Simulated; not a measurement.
# SiC/GaN/Mg: a contact from a semiconductor to a metal, part 2 of 3

Aim: where the metal's Fermi level sits in the semiconductor's gap in SiC/GaN/Mg, and what the stack passes. The semiconductor is SiC zinc blende(111), undoped, with its far face capped by hydrogen, and the metal is Mg hcp(0001), with GaN wurtzite(0001) between them (whole bilayers). After relaxation the nearest pair at the metal is Mg–Ga at 2.99 Å, at a slant. The common net has a side of 3.097 Å, which strains the semiconductor by +0.0 %, the layer between by -3.8 % and the metal by -2.9 %, against typed lattice constants near PBE's. The first steps treat the bulk crystals alone.

PBE DFT, plane waves, PAW files (the session's first sound run).

So far, transmission at the Fermi level (a spin, zone mean): step 5 (the contact's transmission, atomic planes in the barrier 4 …) 0.0117. Also channels of the lower lead: step 5 0.0278.

### Step 6. T(E) from the semiconductor into the metal, atomic planes in the barrier 8, gap between the electrodes 13.03 Å

System of this step: SiC/GaN/Mg. The cell holds 35 atoms: 7 C, 7 Si, 4 N, 4 Ga, 12 Mg and 1 H. Its edges and angles: a = 3.097 Å, b = 3.097 Å, c = 72.628 Å, α = 90.0°, β = 90.0°, γ = 120.0°. Regions: left electrode, 14 atoms (7 C and 7 Si); barrier, 8 atoms (4 N and 4 Ga); right electrode, 12 atoms (12 Mg). Vacuum lies along c.

A thicker layer between them.

File input.yaml:

```yaml
crystal:
  lattice:
    - [3.097, 0.0, 0.0]
    - [-1.5485, 2.6820806755, 0.0]
    - [0.0, 0.0, 72.6283940858]
  atoms:
    - { symbol: C, position: [0.66666667, 0.33333333, 0.1115266295] }
    - { symbol: Si, position: [0.0, 0.0, 0.1202299658] }
    - { symbol: C, position: [0.0, 0.0, 0.1463432114] }
    - { symbol: Si, position: [0.33333333, 0.66666667, 0.1550465477] }
    - { symbol: C, position: [0.33333333, 0.66666667, 0.1811597933] }
    - { symbol: Si, position: [0.66666667, 0.33333333, 0.1898631296] }
    - { symbol: C, position: [0.66666667, 0.33333333, 0.2159763752] }
    - { symbol: Si, position: [0.0, 0.0, 0.2246797115] }
    - { symbol: C, position: [0.0, 0.0, 0.2507929571] }
    - { symbol: Si, position: [0.33333333, 0.66666667, 0.2594962934] }
    - { symbol: C, position: [0.33333333, 0.66666667, 0.285609539] }
    - { symbol: Si, position: [0.66666667, 0.33333333, 0.2943128753] }
    - { symbol: C, position: [0.66666667, 0.33333333, 0.3206626299] }
    - { symbol: Si, position: [0.0, 0.0, 0.3287191636] }
    - { symbol: "N", position: [0.0, 0.0, 0.3534714585] }
    - { symbol: Ga, position: [0.33333333, 0.66666667, 0.3639874263] }
    - { symbol: "N", position: [0.33333333, 0.66666667, 0.3903542253] }
    - { symbol: Ga, position: [0.0, 0.0, 0.4007847946] }
    - { symbol: "N", position: [0.0, 0.0, 0.4272100097] }
    - { symbol: Ga, position: [0.33333333, 0.66666667, 0.4376145642] }
    - { symbol: "N", position: [0.33333333, 0.66666667, 0.4641000208] }
    - { symbol: Ga, position: [0.0, 0.0, 0.4751691707] }
    - { symbol: Mg, position: [0.33333333, 0.66666667, 0.5081565313] }
    - { symbol: Mg, position: [0.0, 0.0, 0.5440775294] }
    - { symbol: Mg, position: [0.33333333, 0.66666667, 0.5798594163] }
    - { symbol: Mg, position: [0.0, 0.0, 0.6158326992] }
    - { symbol: Mg, position: [0.33333333, 0.66666667, 0.651805982] }
    - { symbol: Mg, position: [0.0, 0.0, 0.6877792649] }
    - { symbol: Mg, position: [0.33333333, 0.66666667, 0.7237525478] }
    - { symbol: Mg, position: [0.0, 0.0, 0.7597258307] }
    - { symbol: Mg, position: [0.33333333, 0.66666667, 0.7956991135] }
    - { symbol: Mg, position: [0.0, 0.0, 0.8316723964] }
    - { symbol: Mg, position: [0.33333333, 0.66666667, 0.8676456793] }
    - { symbol: Mg, position: [0.0, 0.0, 0.9036189621] }
    - { symbol: H, position: [0.66666667, 0.33333333, 0.0963810379] }
kpoints:
  mp_grid: { grid: [12, 12, 1] }
scf:
  occupations: { method: fermi_dirac, width: 0.1 }
  max_iter: 150
hamiltonian:
  xc: pbe
efield:
  axis: 3
  dipole_correction: true
output:
  transmission:
    kmesh: [18, 18]
    e_range: [-2.5, 2.5]
    de: 0.05
    leads: [[5, 7], [28, 30]]
  dos: { projected: true, e_range: [-6, 5], de: 0.05 }
  write_potential: true
  write_density: true
  volumetric_format: npy
```

Run with:

```console
$ dft run input.yaml --threads 4 --pin off --max-ram 16384MiB --backend cpu --events-out ev --progress --plain --runs-dir out
```

Run time: 3.4 min. Hardware: 4 threads of Arm Neoverse V2, shared host; peak memory 3.3 GiB; 13 min of CPU time.

This step gave:

```yaml
free_energy: -45982.4291 eV
fermi_energy: 6.613 eV
transmission_at_the_fermi_level_a_spin_zone_mean: 4.04e-4
potential_step_in_the_lower_lead: 140.2 meV
```

One spin. The transmission, zone mean by energy, zero at the Fermi level:

| energy (eV) | transmission, zone mean |
| --- | --- |
| -2.50 | 0.00714 |
| -2.35 | 0.00258 |
| -2.25 | 0.00966 |
| -2.10 | 0.00158 |
| -1.95 | 0.00341 |
| -1.80 | 1.8e-4 |
| -1.70 | 2.6e-5 |
| -1.55 | 1.8e-6 |
| -1.40 | 0 |
| -1.30 | 0 |
| -1.15 | 0 |
| -1.00 | 0 |
| -0.90 | 0 |
| -0.75 | 0 |
| -0.60 | 0 |
| -0.45 | 0 |
| -0.35 | 0 |
| -0.20 | 0 |
| -0.05 | 2.5e-4 |
| 0.00 | 4.0e-4 |
| 0.05 | 4.9e-4 |
| 0.20 | 7.7e-4 |
| 0.35 | 0.00148 |
| 0.45 | 0.00155 |
| 0.60 | 0.00205 |
| 0.75 | 0.00302 |
| 0.90 | 0.00359 |
| 1.00 | 0.00505 |
| 1.15 | 0.00749 |
| 1.30 | 0.0123 |
| 1.40 | 0.0167 |
| 1.55 | 0.0235 |
| 1.70 | 0.0337 |
| 1.80 | 0.0485 |
| 1.95 | 0.0764 |
| 2.10 | 0.146 |
| 2.25 | 0.177 |
| 2.35 | 0.166 |
| 2.50 | 0.287 |

One spin. Open channels, zone mean against energy, zero at the Fermi level:

| energy (eV) | lower lead | upper lead |
| --- | --- | --- |
| -2.400 | 0.769 | 0.836 |
| -2.200 | 0.583 | 0.873 |
| -2.000 | 0.435 | 0.929 |
| -1.800 | 0.287 | 0.944 |
| -1.600 | 0.0648 | 0.907 |
| -1.400 | 0 | 0.948 |
| -1.200 | 0 | 1.00 |
| -1.000 | 0 | 1.02 |
| -0.800 | 0 | 0.910 |
| -0.600 | 0 | 0.836 |
| -0.400 | 0 | 0.806 |
| -0.200 | 0 | 0.892 |
| 0.000 | 0.0278 | 0.873 |
| 0.200 | 0.0648 | 0.929 |
| 0.400 | 0.120 | 0.954 |
| 0.600 | 0.176 | 1.01 |
| 0.800 | 0.213 | 1.27 |
| 1.000 | 0.306 | 1.27 |
| 1.200 | 0.343 | 1.25 |
| 1.400 | 0.361 | 1.32 |
| 1.600 | 0.509 | 1.32 |
| 1.800 | 0.565 | 1.19 |
| 2.000 | 0.602 | 1.28 |
| 2.200 | 0.639 | 1.34 |
| 2.400 | 0.843 | 1.47 |

Transmission over k1 and k2. At 0.0000 eV from the Fermi level.

Ten even steps from '0' (0.00 × 1e-2) to '9' (1.61 × 1e-2):
```
090000000900000000
000000000000000000
000000000000000000
000000000000000000
000000000000000000
000000000000000000
000000000000000000
000000000000000000
790000000000000009
000000000000000000
000000000000000000
000000000000000000
000000000000000000
000000000000000000
000000000000000000
000000000000000000
000000000900000009
700000000700000000
```
Columns: k1 (b1) from -0.5 to 0.444; rows upwards: k2 (b2) from -0.5 to 0.444.

Projected DOS an atom over height of the atomic layer and energy from the Fermi level. Layers: H C Si C Si C Si C Si C Si C Si C Si N Ga N Ga N Ga N Ga Mg Mg Mg Mg Mg Mg Mg Mg Mg Mg Mg Mg; projections on atoms miss part of the total, and the computed bands can run out at the top of the range; a column is the mean of 3 neighbouring layers, the last of those left over.

Values in states/eV, 22 rows by 12 columns, each cell a mean:
```
0.26 0.24 0.25 0.22 0.31 0.39 0.33 0.20 0.03 0.02 0.02 0.03
0.25 0.26 0.33 0.27 0.31 0.31 0.31 0.17 0.04 0.04 0.04 0.06
0.27 0.29 0.32 0.29 0.39 0.27 0.38 0.20 0.05 0.06 0.05 0.05
0.22 0.29 0.39 0.28 0.30 0.22 0.28 0.16 0.06 0.06 0.06 0.06
0.17 0.14 0.18 0.21 0.31 0.40 0.34 0.18 0.07 0.08 0.08 0.07
0.13 0.15 0.16 0.15 0.25 0.39 0.26 0.17 0.08 0.08 0.09 0.09
0.04 0.11 0.12 0.13 0.18 0.25 0.11 0.15 0.09 0.08 0.08 0.10
0.02 0.07 0.08 0.10 0.16 0.16 0.06 0.15 0.09 0.09 0.10 0.12
0.01 0.04 0.06 0.06 0.10 0.07 0.03 0.17 0.13 0.15 0.14 0.15
0.00 0.01 0.02 0.04 0.08 0.03 0.02 0.18 0.17 0.14 0.14 0.12
0.00 0.00 0.00 0.01 0.02 0.01 0.01 0.14 0.15 0.13 0.12 0.11
0.00 0.00 0.00 0.00 0.00 0.00 0.01 0.14 0.12 0.13 0.14 0.18
0.03 0.02 0.00 0.00 0.00 0.00 0.02 0.18 0.17 0.20 0.19 0.24
0.13 0.15 0.09 0.06 0.00 0.00 0.05 0.36 0.25 0.26 0.26 0.28
0.21 0.38 0.26 0.27 0.03 0.02 0.13 0.43 0.28 0.27 0.28 0.29
0.29 0.56 0.37 0.45 0.12 0.12 0.29 0.53 0.27 0.27 0.27 0.29
0.34 0.67 0.43 0.63 0.28 0.31 0.35 0.46 0.27 0.28 0.27 0.28
0.33 0.62 0.46 0.64 0.41 0.50 0.50 0.42 0.25 0.26 0.25 0.27
0.32 0.60 0.47 0.56 0.42 0.69 0.67 0.49 0.27 0.27 0.28 0.23
0.32 0.62 0.49 0.61 0.51 0.76 0.46 0.35 0.21 0.22 0.21 0.22
0.34 0.46 0.35 0.53 0.44 0.71 0.36 0.29 0.21 0.20 0.22 0.16
0.35 0.31 0.31 0.39 0.38 0.57 0.32 0.22 0.16 0.15 0.14 0.16
```
Columns: height of the atomic layer (Å) from 7.94 to 64.3 (not evenly spaced); rows upwards: energy from the Fermi level (eV) from -6 to 5.

The semiconductor's channels close between -1.55 and -0.15 eV. In the worse lead the potential repeats within 140 meV, which the program flags as too much for a lead, so a field runs through the lead, as a polar stacking gives, or the lead is short. At one or more of this run's solves the program warned of density in the dipole ramp over its bound, where dipole, forces and levels can be off.

### Step 7. T(E) from the semiconductor into the metal, atomic planes in the barrier 12, gap between the electrodes 18.39 Å

System of this step: SiC/GaN/Mg. The cell holds 39 atoms: 7 C, 7 Si, 6 N, 6 Ga, 12 Mg and 1 H. Cell: a = 3.097 Å, b = 3.097 Å, c = 77.984 Å, α = 90.0°, β = 90.0°, γ = 120.0°. Regions: left electrode, 14 atoms (7 C and 7 Si); barrier, 12 atoms (6 N and 6 Ga); right electrode, 12 atoms (12 Mg). Vacuum lies along c.

File input.yaml:

```yaml
crystal:
  lattice:
    - [3.097, 0.0, 0.0]
    - [-1.5485, 2.6820806755, 0.0]
    - [0.0, 0.0, 77.984432787]
  atoms:
    - { symbol: C, position: [0.66666667, 0.33333333, 0.1038668836] }
    - { symbol: Si, position: [0.0, 0.0, 0.1119724671] }
    - { symbol: C, position: [0.0, 0.0, 0.1362922323] }
    - { symbol: Si, position: [0.33333333, 0.66666667, 0.1443978159] }
    - { symbol: C, position: [0.33333333, 0.66666667, 0.1687175811] }
    - { symbol: Si, position: [0.66666667, 0.33333333, 0.1768231646] }
    - { symbol: C, position: [0.66666667, 0.33333333, 0.2011429298] }
    - { symbol: Si, position: [0.0, 0.0, 0.2092485134] }
    - { symbol: C, position: [0.0, 0.0, 0.2335682786] }
    - { symbol: Si, position: [0.33333333, 0.66666667, 0.2416738621] }
    - { symbol: C, position: [0.33333333, 0.66666667, 0.2659936274] }
    - { symbol: Si, position: [0.66666667, 0.33333333, 0.2740992109] }
    - { symbol: C, position: [0.66666667, 0.33333333, 0.2986392414] }
    - { symbol: Si, position: [0.0, 0.0, 0.3061424454] }
    - { symbol: "N", position: [0.0, 0.0, 0.3291947311] }
    - { symbol: Ga, position: [0.33333333, 0.66666667, 0.3389884531] }
    - { symbol: "N", position: [0.33333333, 0.66666667, 0.3635443574] }
    - { symbol: Ga, position: [0.0, 0.0, 0.3732585462] }
    - { symbol: "N", position: [0.0, 0.0, 0.3978688545] }
    - { symbol: Ga, position: [0.33333333, 0.66666667, 0.4075588151] }
    - { symbol: "N", position: [0.33333333, 0.66666667, 0.4322252276] }
    - { symbol: Ga, position: [0.0, 0.0, 0.4419394163] }
    - { symbol: "N", position: [0.0, 0.0, 0.4665497247] }
    - { symbol: Ga, position: [0.33333333, 0.66666667, 0.4762396853] }
    - { symbol: "N", position: [0.33333333, 0.66666667, 0.5009060977] }
    - { symbol: Ga, position: [0.0, 0.0, 0.5112150088] }
    - { symbol: Mg, position: [0.33333333, 0.66666667, 0.5419367687] }
    - { symbol: Mg, position: [0.0, 0.0, 0.5753906814] }
    - { symbol: Mg, position: [0.33333333, 0.66666667, 0.6087150372] }
    - { symbol: Mg, position: [0.0, 0.0, 0.6422176437] }
    - { symbol: Mg, position: [0.33333333, 0.66666667, 0.6757202502] }
    - { symbol: Mg, position: [0.0, 0.0, 0.7092228567] }
    - { symbol: Mg, position: [0.33333333, 0.66666667, 0.7427254632] }
    - { symbol: Mg, position: [0.0, 0.0, 0.7762280697] }
    - { symbol: Mg, position: [0.33333333, 0.66666667, 0.8097306762] }
    - { symbol: Mg, position: [0.0, 0.0, 0.8432332827] }
    - { symbol: Mg, position: [0.33333333, 0.66666667, 0.8767358892] }
    - { symbol: Mg, position: [0.0, 0.0, 0.9102384957] }
    - { symbol: H, position: [0.66666667, 0.33333333, 0.0897615043] }
kpoints:
  mp_grid: { grid: [12, 12, 1] }
scf:
  occupations: { method: fermi_dirac, width: 0.1 }
  max_iter: 150
hamiltonian:
  xc: pbe
efield:
  axis: 3
  dipole_correction: true
output:
  transmission:
    kmesh: [18, 18]
    e_range: [-2.5, 2.5]
    de: 0.05
    leads: [[5, 7], [32, 34]]
  dos: { projected: true, e_range: [-6, 5], de: 0.05 }
  write_potential: true
  write_density: true
  volumetric_format: npy
```

Wall time 4.3 min (4 threads); peak memory 4 GiB; 17 min of CPU time.

The semiconductor's channels close between -1.55 and -0.15 eV. In the worse lead the potential repeats within 140 meV, which the program flags as too much for a lead, so a field runs through the lead, as a polar stacking gives, or the lead is short. At one or more of this run's solves the program warned of density in the dipole ramp over its bound, where dipole, forces and levels can be off.

### Step 8. Side by side

Times are for 4 threads of Arm Neoverse V2, shared host. Results by setting:

| no. | gap between the electrodes (Å) | potential step in the lower lead (meV) | time | memory (GiB) |
| --- | --- | --- | --- | --- |
| 1 | 7.68 | 125.2 | 2.9 min | 2.8 |
| 2 | 13.03 | 140.2 | 3.4 min | 3.3 |
| 3 | 18.39 | 140.2 | 4.3 min | 4.0 |

The runs together. Table of transmission, zone mean by energy, zero at the Fermi level:

| energy (eV) | 7.68 | 13.03 | 18.39 |
| --- | --- | --- | --- |
| -2.50 | 0.0517 | 0.00714 | 0.00187 |
| -2.35 | 0.0367 | 0.00258 | 5.9e-4 |
| -2.25 | 0.0295 | 0.00966 | 0.00105 |
| -2.10 | 0.0329 | 0.00158 | 8.6e-5 |
| -1.95 | 0.0156 | 0.00341 | 2.0e-4 |
| -1.80 | 0.00645 | 1.8e-4 | 5.5e-6 |
| -1.70 | 0.00126 | 2.6e-5 | 8.0e-7 |
| -1.55 | 1.7e-5 | 1.8e-6 | 5.0e-7 |
| -1.40 | 0 | 0 | 0 |
| -1.30 | 0 | 0 | 0 |
| -1.15 | 0 | 0 | 0 |
| -1.00 | 0 | 0 | 0 |
| -0.90 | 0 | 0 | 0 |
| -0.75 | 0 | 0 | 0 |
| -0.60 | 0 | 0 | 0 |
| -0.45 | 0 | 0 | 0 |
| -0.35 | 0 | 0 | 0 |
| -0.20 | 0 | 0 | 0 |
| -0.05 | 0.00346 | 2.5e-4 | 6.7e-6 |
| 0.00 | 0.0117 | 4.0e-4 | 1.4e-5 |
| 0.05 | 0.0101 | 4.9e-4 | 1.7e-5 |
| 0.20 | 0.0198 | 7.7e-4 | 3.7e-5 |
| 0.35 | 0.0313 | 0.00148 | 6.9e-5 |
| 0.45 | 0.0342 | 0.00155 | 8.4e-5 |
| 0.60 | 0.0439 | 0.00205 | 1.3e-4 |
| 0.75 | 0.0398 | 0.00302 | 2.2e-4 |
| 0.90 | 0.0397 | 0.00359 | 3.3e-4 |
| 1.00 | 0.0616 | 0.00505 | 4.8e-4 |
| 1.15 | 0.0584 | 0.00749 | 8.6e-4 |
| 1.30 | 0.0816 | 0.0123 | 0.00167 |
| 1.40 | 0.0877 | 0.0167 | 0.00282 |
| 1.55 | 0.0996 | 0.0235 | 0.00676 |
| 1.70 | 0.122 | 0.0337 | 0.0222 |
| 1.80 | 0.142 | 0.0485 | 0.0489 |
| 1.95 | 0.162 | 0.0764 | 0.0451 |
| 2.10 | 0.176 | 0.146 | 0.0630 |
| 2.25 | 0.154 | 0.177 | 0.0601 |
| 2.35 | 0.205 | 0.166 | 0.0780 |
| 2.50 | 0.226 | 0.287 | 0.0936 |

[end of part 2 of 3]

[Logs are printed without paths, hosts, clocks, repeated set-up lines and the standing remarks that a program may print on its own settings, such as how far it seeks lower states.]

[Hosts, paths, dates, database ids (printed as entryN), source tags and the programs' standing remarks are cut or masked in the printed files.]
